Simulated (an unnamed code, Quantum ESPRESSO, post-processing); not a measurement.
```
! title: Ballistic transmission: vacuum gap of 4.0 Å between two Pt(100) faces
! method: plane-wave DFT, PBE, GBRV ultrasoft pseudopotentials (and 3 further levels or steps)
! program: Quantum ESPRESSO 7.5, the unnamed code and post-processing
! settings of one run: cutoff 40 Ry, smearing, Marzari-Vanderbilt smearing, smearing width 0.01 Ry, SCF threshold 1.00e-7 Ry, gbrv-pbe-1.5 potentials, 8×8×1 k-mesh, mpi ranks 4, pools 4, omp threads 1
! notes: The program’s warnings: large negative density. The mean rests on 15 distinct points, the heaviest weighing 0.12, and the mesh was not tested, so even the second digit is unsure. The geometry is as built, not relaxed, and the leads are short. Semilocal functionals lack the image potential in a vacuum gap. Spin-orbit coupling is left out; depending on the atoms that carry the levels of interest, it can split and shift them by tenths of an eV to an eV or more.
! conductance from T at the Fermi level, a cell (G₀ = 2e²/h): 0.265 G₀
! conductance per area: 261 S/μm²
! lead channels per spin: 2.38
! the same conductance by the unnamed code: 0.266 G₀
CELL_PARAMETERS angstrom
2.80721 0.00000 0.00000
0.00000 2.80721 0.00000
0.00000 0.00000 33.77500
ATOMIC_POSITIONS crystal
Pt 0.00000 0.00000 0.00000
Pt 0.50000 0.50000 0.05877
Pt 0.00000 0.00000 0.11754
Pt 0.50000 0.50000 0.17631
Pt 0.00000 0.00000 0.23509
Pt 0.50000 0.50000 0.29386
Pt 0.00000 0.00000 0.35263
Pt 0.50000 0.50000 0.41140
Pt 0.00000 0.00000 0.52983
Pt 0.50000 0.50000 0.58860
Pt 0.00000 0.00000 0.64737
Pt 0.50000 0.50000 0.70614
Pt 0.00000 0.00000 0.76491
Pt 0.50000 0.50000 0.82369
Pt 0.00000 0.00000 0.88246
Pt 0.50000 0.50000 0.94123
```

Measured cost of this study's runs, whether or not they are used above (PBE, Pt, 16 atoms), on shared hosts:

| program | run | k-mesh | cutoff | hardware | wall time |
| --- | --- | --- | --- | --- | --- |
| unnamed code | SCF and transmission | 8×8×1 | 420 eV | 4 threads of Arm Neoverse V2 | 19 s |

Each time is that of one step. Some steps read the files of earlier runs, which need not all be listed here.

[Logs are printed without paths, hosts, clocks, repeated set-up lines and the standing remarks that a program may print on its own settings, such as how far it seeks lower states.]

[Hosts, paths, dates, database ids (printed as entryN), source tags and the programs' standing remarks are cut or masked in the printed files.]

[Maps of the electrostatic potential energy from the unnamed code leave out the sawtooth potential of an applied field or a dipole correction, so their vacuum need not be flat; planar profiles and work functions include it.]
